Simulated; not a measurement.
Entries from a set of simulations; values are calculated unless marked as measured.

```
! title: The 2H-MoSSe bilayer (2H stacking) under a gate
! method: plane-wave DFT, PBE-D3(BJ), built-in PAW (and 1 further level or step)
! program: unnamed code
! settings of one run: cutoff 420 eV, 54×54×1 k-mesh, Fermi-Dirac occupations, smearing width 0.02585 eV, 2 layers, stack 2H-MoSSe bilayer (2H stacking), gates one, above, added electrons 0, PAW set soft 2, distance from the layer to a gate 5 Å
! cost: 12 runs, 69 min in all on 4 threads of Arm Neoverse V1, shared host (the runs of this entry)
! notes: The program’s warnings: xc potential rough in thin density. Spin-orbit coupling is left out, which matters for the bands of elements this heavy.
! gap with uncharged gates: 0.862 eV
! gate voltage at 10×10¹³ holes per cm²: -7.86 V
! gate voltage at 10×10¹³ electrons per cm²: +8.07 V
! total capacitance near 8×10¹³ holes per cm²: 2.15 µF/cm²
CELL_PARAMETERS angstrom
3.21423 0.00000 0.00000
-1.60711 2.78360 0.00000
0.00000 0.00000 49.25802
ATOMIC_POSITIONS crystal
Se 0.33333 0.66667 0.40400
Mo 0.00000 0.00000 0.43870
S 0.33333 0.66667 0.46982
Se 0.00000 0.00000 0.53017
Mo 0.33333 0.66667 0.56486
S 0.00000 0.00000 0.59600
```

[Logs are printed without paths, hosts, clocks, repeated set-up lines and the standing remarks that a program may print on its own settings, such as how far it seeks lower states.]

[Hosts, paths, dates, database ids (printed as entryN), source tags and the programs' standing remarks are cut or masked in the printed files.]

[Maps of the electrostatic potential energy from the program leave out the sawtooth potential of an applied field or a dipole correction, so their vacuum need not be flat; planar profiles and work functions include it.]
